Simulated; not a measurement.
Records of electronic-structure calculations.

RbVS3 (model cell, started as cubic perovskite with V in the octahedra): phonons and vibrational spectra. The structure is cubic, space group Pm-3m (No. 221). The conventional cell has a = 4.643 Å, b = 4.643 Å, c = 4.643 Å, α = 90.00°, β = 90.00°, γ = 90.00°. Rb has 12 S at 3.28 Å nearest. Nearest to V lie 6 S at 2.32 Å. Nearest to S lie 2 V at 2.32 Å and 4 Rb at 3.28 Å. Farther neighbours and most contacts between anions are not listed. The calculation used DFT PBEsol, scalar-relativistic, plane waves, PAW; PAW set soft_1, with cutoff 420 eV, 8×8×8 k-mesh, 4×4×4 q-mesh, Methfessel-Paxton occupations, smearing width 0.2 eV, PAW set soft 1 in one of its runs. The space group (within 0.01 Å) is Pm-3m. The volume per atom is 20.0 Å³ and the electronic character is no gap on this mesh. The highest optical mode at the zone centre (no LO-TO term) is 303 cm⁻¹, the lowest optical zone-centre mode is -76.4 cm⁻¹ and the lowest mode on the q mesh (acoustic modes at Γ apart) is -248 cm⁻¹. The highest frequency on the path or at a solved wavevector is 417 cm⁻¹ and for “imaginary modes on the 4×4×4 q mesh” the answer is yes. It took 2 runs, 16 min in all on 4 threads of Arm Neoverse V1, shared host (the runs of this entry). Modes are clearly imaginary (beyond 10i cm⁻¹) at 10 of the 10 irreducible wavevectors, most at q = (-0.5, -0.5, -0.5) (248.3i cm⁻¹), so this structure is not a minimum of the energy. The optical modes at Γ span -76 to 303 cm⁻¹ (negative means imaginary). The structure was built from a prototype and need not be the compound's stable phase. The program's warnings: eigensolver not converged and vibrations at or below zero. With no gap, or one that is small against the smearing, the frequencies hang on the k mesh and the smearing, most of all near Kohn anomalies. The phonon runs are without spin polarisation, although V often carries a moment. The PAW files were made for PBE and serve the other functionals too. A phonon run warned that its eigensolver left some bands unconverged in a pass. The starting cell was built on a prototype and not taken from a measurement, so the phase need not exist. These are harmonic frequencies at zero temperature: anharmonic shifts, linewidths and thermal expansion are left out.

[Hosts, paths, dates, database ids (printed as entryN), source tags and the programs' standing remarks are cut or masked in the printed files.]
